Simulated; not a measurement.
# NbTe2 monolayer (2H): a soft mode frozen in

Aim: this structure of NbTe2 monolayer (2H) is to be tested for unstable modes, and one is followed downhill.

Program: an electronic-structure code. Level of theory: DFT PBEsol, scalar-relativistic, plane waves, PAW; PAW set soft_1. Results are calculated unless marked as measured.

**1. The structure**

The cell holds 3 atoms: 1 Nb and 2 Te. Its edges and angles: a = 3.619 Å, b = 3.619 Å, c = 31.000 Å, α = 90.0°, β = 90.0°, γ = 120.0°. It derives from NbTe2. Vacuum lies along c.

**2. Response at finite wavevector**

The cell comes from relaxations at this level that are not shown. Stability and thermal properties need the whole zone. Linear response on a 4×4×1 q mesh gives force constants as far as a supercell of that size would.

Contents of input.yaml:

```yaml
crystal:
  lattice:
    - [3.61901281, 0.0, 0.0]
    - [-1.809506405, 3.1341570301, 0.0]
    - [0.0, 0.0, 31.0]
  atoms:
    - { symbol: Nb, position: [0.3333333333, 0.6666666667, 0.3225806452] }
    - { symbol: Te, position: [0.6666666667, 0.3333333333, 0.382017359] }
    - { symbol: Te, position: [0.6666666667, 0.3333333333, 0.2631439313] }
  periodic: [true, true, false]
kpoints:
  mp_grid: { grid: [20, 20, 1] }
hamiltonian:
  xc: pbesol
  pseudopotentials: { kind: paw, paw: { folder: soft_1 }, xc_functional: pbe }
scf:
  occupations: { method: methfessel_paxton, width: 0.2 }
output:
  eigenvalues: true
phonons:
  method: dfpt
  qmesh: [4, 4, 1]
  temperatures: { t_max: 1000, t_step: 50 }
  qpath:
    path:
      - [0.0, 0.0, 0.0]
      - [0.5, 0.0, 0.0]
      - [0.33333333, 0.33333333, 0.0]
      - [0.0, 0.0, 0.0]
    npoints: 10
```

On the command line:

```bash
$ dft run input.yaml --threads 8 --pin off --max-ram 16384MiB --backend cpu --events-out ev --progress --plain --runs-dir out
```

Numbers of over 12 decimals in the logs are rounded to 6 here.

Log:

```text
Warning: crystal.symmetry: narrowed to the stabiliser of the run's FFT grids — unitary ops 12 → 6. A phonons.method: dfpt run fills in the rows of the dynamical matrix that it does not solve by its symmetry operations, which is exact only for operations that map its FFT grids onto themselves: filled in by any other, the frequencies could depend on the order in which like atoms are typed, or, by more than the grids' own error, on where the crystal sits among the grids' points. Excluded: 6 operations. The run can therefore solve more perturbations, solve them on more k-points, or both, and cost more. [rest of the remark cut]
Engine: dft, aarch64-unknown-linux-gnu
Pseudopotentials: kind: paw
Pseudopotential: Nb, paw, valence charge 13, recommended cutoff 420 eV (normal), soft_1/Nb.paw
Pseudopotential: Te, paw, valence charge 16, recommended cutoff 420 eV (normal), soft_1/Te.paw
Functional definition: PBEsol
  exchange = pbesol_x
  correlation = pbesol_c
Crystal: 3 atoms, lattice volume = 351.619 Å³
Basis set: ecut = 420 eV, 6763 PW (Γ), exchange–correlation on 50×50×432 points (8 copies of the dense FFT grid, shifted against one another)
Bands: 27, of which v1, the nominal top of the filled ones, is band 23 counted from 1 (22 counted from 0)
Symmetry: 12 space group operations
k-points: 44 of 400 (irreducible under 6 space group operations, time reversal used)
Non-local potential: Nb, projectors of the file, l = 0: 3, l = 1: 2, l = 2: 2, l = 3: 1
Non-local potential: Te, projectors of the file, l = 0: 2, l = 1: 2, l = 2: 2, l = 3: 1
PAW form: soft (Blöchl's): semilocal exchange-correlation on the pseudo side does not see the compensation charge
PAW frozen core: Nb, regenerated for the run's functional, and the local potential with it (the file was generated under x = pbe(κ = 0.804, μ = 0.219515), c = pbe(β = 0.066725))
PAW frozen core: Te, regenerated for the run's functional, and the local potential with it (the file was generated under x = pbe(κ = 0.804, μ = 0.219515), c = pbe(β = 0.066725))
PAW one-centre angular grid: Nb, 590 points (default); XC on 64 Gauss nodes
PAW one-centre angular grid: Te, 590 points (default); XC on 64 Gauss nodes
Initial density: superposition of atomic densities (neutral atoms: chi_scale 0, normalization atom)
Initial wavefunctions: pseudopotential atomic-orbital guess
Functional: x = pbesol(κ = 0.804, μ = 0.123457), c = pbesol(β = 0.046)
SCF iter   1: F=—  HF=-18300.758742 eV  |F-HF|=—  |Δ(HF+E_count)|=         —  Δρ=2.36e-2  dr2=3.13e0  ethr=3.10e-3  ⟨swp⟩=14.8  Hψ=8874  notcnv=0
preconditioner: auto → LDOS  [metal: Δε(μ)=0.030 eV  Ē_g=7.369 eV  σ=0.200 eV  W_gap=0.13  n_scr=18 (ndim 8)  ℏωp=8.2 eV  f_vac=0.741  D(μ)=3.29/eV (n_scr^D=12)  β→1.0]
SCF iter   2: F=—  HF=-18300.031488 eV  |F-HF|=—  |Δ(HF+E_count)|=   7.27e-1  S|Δr|=    0.00e0  Δρ=1.23e-2  dr2=7.19e-1  ethr=3.10e-3  ⟨swp⟩=4.0  Hψ=3287  notcnv=0
SCF iter   3: F=—  HF=-18299.939646 eV  |F-HF|=—  |Δ(HF+E_count)|=   9.18e-2  S|Δr|=    0.00e0  Δρ=6.42e-3  dr2=1.89e-1  ethr=1.60e-3  ⟨swp⟩=3.1  Hψ=2948  notcnv=0
SCF iter   4: F=—  HF=-18299.899174 eV  |F-HF|=—  |Δ(HF+E_count)|=   4.05e-2  S|Δr|=    0.00e0  Δρ=2.30e-3  dr2=3.06e-2  ethr=4.20e-4  ⟨swp⟩=3.2  Hψ=2651  notcnv=0
SCF iter   5: F=—  HF=-18299.892468 eV  |F-HF|=—  |Δ(HF+E_count)|=   6.71e-3  S|Δr|=    0.00e0  Δρ=3.89e-4  dr2=7.12e-4  ethr=6.81e-5  ⟨swp⟩=3.7  Hψ=2634  notcnv=0
SCF iter   6: F=—  HF=-18299.892344 eV  |F-HF|=—  |Δ(HF+E_count)|=   1.24e-4  S|Δr|=    0.00e0  Δρ=8.48e-5  dr2=3.46e-5  ethr=1.58e-6  ⟨swp⟩=3.8  Hψ=2661  notcnv=0
SCF iter   7: F=—  HF=-18299.892346 eV  |F-HF|=—  |Δ(HF+E_count)|=   2.40e-6  S|Δr|=    0.00e0  Δρ=2.00e-5  dr2=3.67e-6  ethr=7.68e-8  ⟨swp⟩=3.7  Hψ=2719  notcnv=0
SCF iter   8: F=—  HF=-18299.892427 eV  |F-HF|=—  |Δ(HF+E_count)|=   8.12e-5  S|Δr|=    0.00e0  Δρ=5.33e-6  dr2=9.78e-8  ethr=8.16e-9  ⟨swp⟩=3.5  Hψ=2639  notcnv=0
SCF iter   9: F=—  HF=-18299.892428 eV  |F-HF|=—  |Δ(HF+E_count)|=   1.97e-7  S|Δr|=    0.00e0  Δρ=1.04e-6  dr2=3.36e-9  ethr=2.17e-10  ⟨swp⟩=4.1  Hψ=2763  notcnv=0
SCF iter  10: F=—  HF=-18299.892428 eV  |F-HF|=—  |Δ(HF+E_count)|=   1.05e-8  S|Δr|=    0.00e0  Δρ=2.94e-7  dr2=3.00e-10  ethr=7.48e-12  ⟨swp⟩=2.8  Hψ=2330  notcnv=0
SCF iter  11: F=—  HF=-18299.892428 eV  |F-HF|=—  |Δ(HF+E_count)|=   1.16e-9  S|Δr|=    0.00e0  Δρ=1.06e-7  dr2=4.77e-11  ethr=1.00e-12  ⟨swp⟩=3.0  Hψ=2550  notcnv=0
SCF iter  12: F=-18299.892428 eV  HF=-18299.892428 eV  |F-HF|=1.46e-10  |Δ(HF+E_count)|=  3.78e-10  S|Δr|=    0.00e0  Δρ=2.24e-8  dr2=2.95e-12  ethr=1.00e-12  ⟨swp⟩=16.4  Hψ=9865  notcnv=0
SCF 1 converged in 12 iterations: F = -18299.892428 eV  dr2 = 2.95e-12
  greatest PAW one-centre occupation: 0.998 electrons in one spin orbital (limit 2), on the Te atom at site 1 (counted from 0), in its partial waves of l = 2
phonons: the bands overlap, so this run is a metal and interpolates without the dipole-dipole term. If the crystal is really an insulator or semiconductor, its LO-TO splitting is missing
NSCF: frozen V_eff on 44 k-points
NSCF: frozen V_eff on 111 k-points
DFPT response loops at q = (0, 0, 0) (fractional): preconditioner auto → none (partly filled bands, converged f_vac=0.747); β = 0.50; Broyden in place of MSR1
NSCF: frozen V_eff on 420 k-points
DFPT response loops at q = (0, 0.25, 0) (fractional): mixed as the last ones told, above
NSCF: frozen V_eff on 222 k-points
DFPT response loops at q = (0, -0.5, 0) (fractional): mixed as the last ones told, above
NSCF: frozen V_eff on 800 k-points
DFPT response loops at q = (0.25, 0.25, 0) (fractional): mixed as the last ones told, above
SCF converged after 12 iterations
Stability not checked: this state was not tested for a lower state beside it, because cold or Methfessel-Paxton smearing, or corrected tetrahedra, fill the levels in a way that the test cannot read (fill_not_monotonic; see scf.lower_state_search)
Free energy (F): -18299.892428 eV
Harris-Foulkes:  -18299.892428 eV  (|F-HF|=1.46e-10)
Internal energy: -18299.879922 eV  (E = F + TS)
E sigma→0 (E₀):  -18299.889301 eV
Entropy (-TS):   -0.012506 eV (-4.169 meV/atom)
Fermi energy:    -5.056781 eV
--- Per-component energies (eV) ---
  E_band       = -1316.679400
  E_kinetic    = 718.443928
  E_local      = -98575.147600  (includes V_loc(G=0)·N_el)
  E_nonlocal   = 234.704585
  E_hartree    = 48811.694363
  E_xc         = -407.448300
  E_vxc        = -403.624540  (∫ρ·V_xc dr)
  E_paw        = -12215.514573  (= ΣΔE_a)
  E_vpaw       = -914.444495  (= ΣTr[D̂ρ^β])
  E_aug_tail   = 0.000206  (compensation charges beyond the density's cutoff)
  E_ewald      = 43132.449137
  E_core_change = 0.938332  (= ΣΔE_core)
  E_smearing   = -0.012506  (= −TS)
  E_closure    = -0.000000  (closes the sum)
  Σ components = -18299.892428   (vs F -18299.892428, Δ=0.00e0)
--- Band table (eV; the first three rows and the last of 44) ---
  k-point 0: bands = [... 19 lower, -6.2971, -5.3967, -5.3967, -4.9085, -1.8931, -1.8931, -1.6295, -1.6295]
  k-point 1: bands = [... 19 lower, -6.2702, -5.4525, -5.4066, -4.9115, -2.0171, -1.8453, -1.8336, -1.6934]
  k-point 2: bands = [... 19 lower, -6.1919, -5.6047, -5.4647, -4.9300, -2.2699, -2.2512, -1.8646, -1.7185]
  k-point 43: bands = [... 19 lower, -7.7339, -7.6590, -6.4770, -4.5694, -3.2321, -2.5269, -1.9160, -0.5329]
--- Phonons (Γ-DFPT): 6 representative perturbations + reference (Σ response iterations 29) ---
  ASR residual: 1.218e-4 → 0.000e0 eV/Å²; symmetrization residual: 9.839e-6 eV/Å²
  The last average, over the group as it would stand without the narrowing to the FFT grids, took up to 1.299e-5 eV/Å² of the zone centre's force constants
  ASR residual per site (eV/Å²): 1.22e-4 3.63e-5 3.93e-5
  Γ frequencies (cm⁻¹): 0.00 0.00 0.00 92.67 92.67 155.31 204.11 204.11 254.56
--- Phonons (arbitrary-q DFPT): 4 irreducible q on the 4×4×1 mesh ---
  q = [0.0000, 0.0000, 0.0000] (star 1, of the zone-centre solve; hermiticity 1.21e-6, symmetrization 7.34e-12, taken by the last average 8.00e-7): -0.00 -0.00 0.00 92.67 92.67 155.31 204.11 204.11 254.56
  q = [0.0000, 0.2500, 0.0000] (star 6, 9 solved perturbations on 210 of 400 k-point pairs; hermiticity 9.08e-6, symmetrization 1.77e-9, taken by the last average 1.40e-6): -83.65 31.20 39.66 106.77 121.96 129.80 149.72 178.86 231.92
  q = [0.0000, -0.5000, 0.0000] (star 3, 9 solved perturbations on 111 of 400 k-point pairs; hermiticity 4.41e-6, symmetrization 2.08e-9, taken by the last average 1.31e-6): -18.75 69.62 78.71 112.54 132.54 137.57 147.89 188.43 208.13
  q = [0.2500, 0.2500, 0.0000] (star 6, 6 solved perturbations in 1830 linear systems a pass and spin channel, the states on 400 of 400 k-point pairs; hermiticity 8.31e-6, symmetrization 1.92e-9, taken by the last average 1.40e-6): -40.05 67.86 72.43 127.08 127.49 135.93 141.39 194.23 211.45
  sum rule: each row above includes the acoustic sum rule's correction from the zone centre's row sums; it moved no ω² by more than (0.60 cm⁻¹)²
  mesh force constants: q→R imaginary residual 2.83e-18; ASR residual 1.218e-4 → 0.000e0 eV/Å²; symmetrization residual 7.994e-15 eV/Å²
  interpolated dispersion: 31 rows × 9 modes
  density of states and harmonic sums: on the 20×20×1 q-mesh, interpolated from the force constants of a 4×4×1 supercell (no non-analytic term)
  largest difference from the sums on the solved wave vectors: F 1.02e-1 eV, S 1.26e-4 and C_V 2.49e-5 eV/K
  zero-point energy: 0.064591 eV/cell   skipped modes (ω ≤ 0): 39, of them read as no rigid motion or as one in doubt: 36 (8.325e-1 modes/cell left out, lowest -86.94 cm⁻¹)   left out of the sums: 9.33e-2 of the cell's modes: C_V's classical limit lies that fraction below 3 k_B per atom; for a crystal, a wire or a layer, F and S can be off by more, and a phonons.interpolated_qmesh denser along its periods is the remedy for the sampling
```

It took 12 min on 8 threads of Arm Neoverse V2, shared host; peak memory 7.3 GiB.

Numbers from this step:

```yaml
gap_on_the_k_mesh: 0 eV
sum_rule_residual_before_enforcement: 1.22e-4 eV/Å²
lowest_frequency_on_the_path: -86.94 cm⁻¹
point_group: -6m2
highest_frequency_on_the_path_or_at_a_solved_wavevector: 254.6 cm⁻¹
area_per_atom: 3.781 Å²
highest_optical_mode_at_the_zone_centre_no_lo_to_term: 254.6 cm⁻¹
lowest_optical_zone_centre_mode: 92.67 cm⁻¹
lowest_mode_on_the_q_mesh_acoustic_modes_at_gamma_apart: -83.65 cm⁻¹
```

Frequencies (cm⁻¹) solved at each irreducible wavevector; negative means imaginary. Frequencies by wavevector, by row:

```csv
q in reciprocal lattice units,star,mode 1,mode 2,mode 3,mode 4,mode 5,mode 6,mode 7,mode 8,mode 9
0 0 0,1,0,0,0,92.7,92.7,155.3,204.1,204.1,254.6
0 0.25 0,6,-83.7,31.2,39.7,106.8,122,129.8,149.7,178.9,231.9
0 -0.5 0,3,-18.8,69.6,78.7,112.5,132.5,137.6,147.9,188.4,208.1
0.25 0.25 0,6,-40,67.9,72.4,127.1,127.5,135.9,141.4,194.2,211.4
```

Interpolated from a 4×4×1 q mesh. Phonon branches along the path, in cm⁻¹:

```csv
point,branch 1,branch 2,branch 3,branch 4,branch 5,branch 6,branch 7,branch 8,branch 9
Γ,0,0,0,93,93,155,204,204,255
halfway,-84,31,40,107,122,130,150,179,232
M,-19,70,79,112,132,138,148,188,208
halfway,25,75,78,126,130,135,144,194,211
K,45,83,90,129,135,137,141,177,229
halfway,-82,23,46,114,126,127,138,188,224
Γ,0,0,0,93,93,155,204,204,255
```

The phonon branches as a text plot (rows in cm⁻¹):

```
    247 |*******                                         ********
    233 |       ****                    ***           ***
    219 |           ******          ****   ****     **
    205 |***              **********           *****         ****
    191 |   ****        ********   ***       **   ***********
    176 |     **********              *******
    162 |*      **                                       **     *
    148 | ****    **    **************  ***  *****    ***  *****
    134 |     *********************************************
    119 |       ****      **********           **********
    105 |   **************                            *******
     91 |*****                        *******              ******
     77 |               ***********************
     63 |             ************             *****
     48 |           ****                ***         **
     34 |       ******              ****   **     **  ***
     20 |   ******                **                *********
      6 |*****                  **                         ******
     -9 | **                   *                             ***
    -23 |   **              ***              **            **
    -37 |     **          **
    -51 |               **                     ***       **
    -66 |       **
    -80 |         ******                          *******
         Γ                   M           K                      Γ
```

Symmetry leaves 4 wavevectors to solve. The lowest mode among them, the acoustic zeros apart, lies at q = (0, 0.25, 0) and is imaginary, 83.7i cm⁻¹, so the energy falls along it. Between them the interpolated path dips to 87i cm⁻¹.

**3. The mode frozen in, largest atomic shift 0 Å**

The mode followed lies at q = (0, -0.5, 0) with frequency 18.7i cm⁻¹, one of the unstable modes though not the softest. At small amplitude the distorted cell has space group no. 25 by a symmetry search on the positions. The undistorted cell that holds it gives the zero of energy on the same k mesh.

System of this step: NbTe2 monolayer (2H). The cell holds 6 atoms: 2 Nb and 4 Te. Its edges and angles: a = 3.619 Å, b = 6.268 Å, c = 31.000 Å, α = 90.0°, β = 90.0°, γ = 90.0°. It derives from NbTe2. Vacuum lies along c.

input.yaml, the sections that differ from step 2:

```yaml
crystal:
  lattice:
    - [3.61901281, 0.0, 0.0]
    - [0.0, 6.2683140602, 0.0]
    - [0.0, 0.0, 31.0]
  atoms:
    - { symbol: Nb, position: [0.0, 0.3333333333, 0.3225806452] }
    - { symbol: Nb, position: [0.5, 0.8333333333, 0.3225806452] }
    - { symbol: Te, position: [0.5, 0.1666666667, 0.382017359] }
    - { symbol: Te, position: [1.0, 0.6666666667, 0.382017359] }
    - { symbol: Te, position: [0.5, 0.1666666667, 0.2631439313] }
    - { symbol: Te, position: [1.0, 0.6666666667, 0.2631439313] }
  periodic: [true, true, false]
kpoints:
  mp_grid: { grid: [10, 6, 1] }
output:
  forces: true
  stress: true
  eigenvalues: true
# hamiltonian, scf: as in step 2
# phonons: removed
```

Log:

```text
[...]
Crystal: 6 atoms, lattice volume = 703.238 Å³
Basis set: ecut = 420 eV, 13635 PW (Γ), exchange–correlation on 50×90×432 points (8 copies of the dense FFT grid, shifted against one another)
Bands: 54, of which v1, the nominal top of the filled ones, is band 45 counted from 1 (44 counted from 0)
Symmetry: 8 space group operations
[...]
k-points: 24 of 60 (time reversal used)
[...]
k-point 1: bands = [... 41 lower, -5.5455, -5.5137, -5.4368, -5.3034, -4.9211, -2.8652, -2.7032, -2.1848, ... 5 higher]
  k-point 2: bands = [... 41 lower, -5.8974, -5.6840, -5.5384, -5.4728, -5.0257, -2.9516, -2.7964, -2.7742, ... 5 higher]
  k-point 23: bands = [... 41 lower, -6.4060, -5.4279, -5.4279, -5.2508, -5.2508, -2.8625, -2.8625, -2.5400, ... 5 higher]
  ° read free of the cell's end (the report's vacuum.weakly_bound_levels)
[key lines of the parts left out:]
SCF converged after 9 iterations
Free energy (F): -36599.785084 eV
Fermi energy:    -5.056583 eV
P = ½ c Tr σ = 0.0057 N/m
```

Wall time 11 s (8 threads); peak memory 2 GiB.

Numbers from this step:

```
energy from the undistorted cell : 0 meV/atom
```

**4. The mode frozen in, largest atomic shift 0.04 Å**

The atoms are moved along the unstable eigenvector, the largest shift by 0.04 Å, with the cell fixed.

input.yaml, the sections that differ from step 3:

```yaml
crystal:
  lattice:
    - [3.61901281, 0.0, 0.0]
    - [0.0, 6.2683140602, 0.0]
    - [0.0, 0.0, 31.0]
  atoms:
    - { symbol: Nb, position: [0.0, 0.3397146345, 0.3225806452] }
    - { symbol: Nb, position: [0.5, 0.8269520321, 0.3225806452] }
    - { symbol: Te, position: [0.5, 0.166058628, 0.381266485] }
    - { symbol: Te, position: [1.0, 0.6672747054, 0.382768233] }
    - { symbol: Te, position: [0.5, 0.166058628, 0.2638948054] }
    - { symbol: Te, position: [1.0, 0.6672747054, 0.2623930573] }
  periodic: [true, true, false]
# kpoints, hamiltonian, scf, output: as in step 3
```

Log:

```text
[...]
Crystal: 6 atoms, lattice volume = 703.238 Å³
Basis set: ecut = 420 eV, 13635 PW (Γ), exchange–correlation on 50×90×432 points (8 copies of the dense FFT grid, shifted against one another)
Bands: 54, of which v1, the nominal top of the filled ones, is band 45 counted from 1 (44 counted from 0)
Symmetry: 4 space group operations
[...]
k-points: 24 of 60 (time reversal used)
[...]
k-point 1: bands = [... 41 lower, -5.5372, -5.5052, -5.4226, -5.2977, -4.9202, -2.8597, -2.7185, -2.1821, ... 5 higher]
  k-point 2: bands = [... 41 lower, -5.8870, -5.6719, -5.5297, -5.4638, -5.0241, -3.0059, -2.8096, -2.7155, ... 5 higher]
  k-point 23: bands = [... 41 lower, -6.2843, -5.4684, -5.4031, -5.2836, -5.2028, -2.8959, -2.8130, -2.5317, ... 5 higher]
  ° read free of the cell's end (the report's vacuum.weakly_bound_levels)
[key lines of the parts left out:]
SCF converged after 11 iterations
Free energy (F): -36599.785116 eV
Fermi energy:    -5.061061 eV
P = ½ c Tr σ = 0.0158 N/m
```

The job ended after 12 s (8 threads; peak memory 2 GiB; 91 s of CPU time).

Numbers from this step:

```
energy from the undistorted cell : -0.054 meV/atom
```

The energy, extrapolated to zero smearing, is -0.05 meV/atom against the undistorted cell.

**5. Energy along the mode, all amplitudes (two of the runs are shown above)**

An imaginary frequency means negative curvature, so the energy should fall and then rise again as anharmonic terms take over.

Numbers from this step:

```
depth at the lowest point sampled  : 0.054 meV/atom
largest atomic shift at that point : 0.04 Å
```

Table of energy from the parent by largest atomic shift:

```csv
largest atomic shift (Å),energy from the parent (meV/atom)
0.0000,0
0.0400,-0.054
0.0800,0.267
0.1400,5.50
```

Displacement at unit largest shift by atom:

```csv
atom,x (Å),y (Å),z (Å),size
Nb1,0.00,1.00,0.00,1.00
Nb2,0.00,-1.00,0.00,1.00
Te3,0.00,-0.10,-0.58,0.59
Te4,0.00,0.10,0.58,0.59
Te5,0.00,-0.10,0.58,0.59
Te6,0.00,0.10,-0.58,0.59
```

The lowest of the steps tried is at 0.04 Å, 0.054 meV/atom below the parent; the bottom of the well need not coincide with a step.

[end of part 1 of 3]

[Logs are printed without paths, hosts, clocks, repeated set-up lines and the standing remarks that a program may print on its own settings, such as how far it seeks lower states.]

[Hosts, paths, dates, database ids (printed as entryN), source tags and the programs' standing remarks are cut or masked in the printed files.]
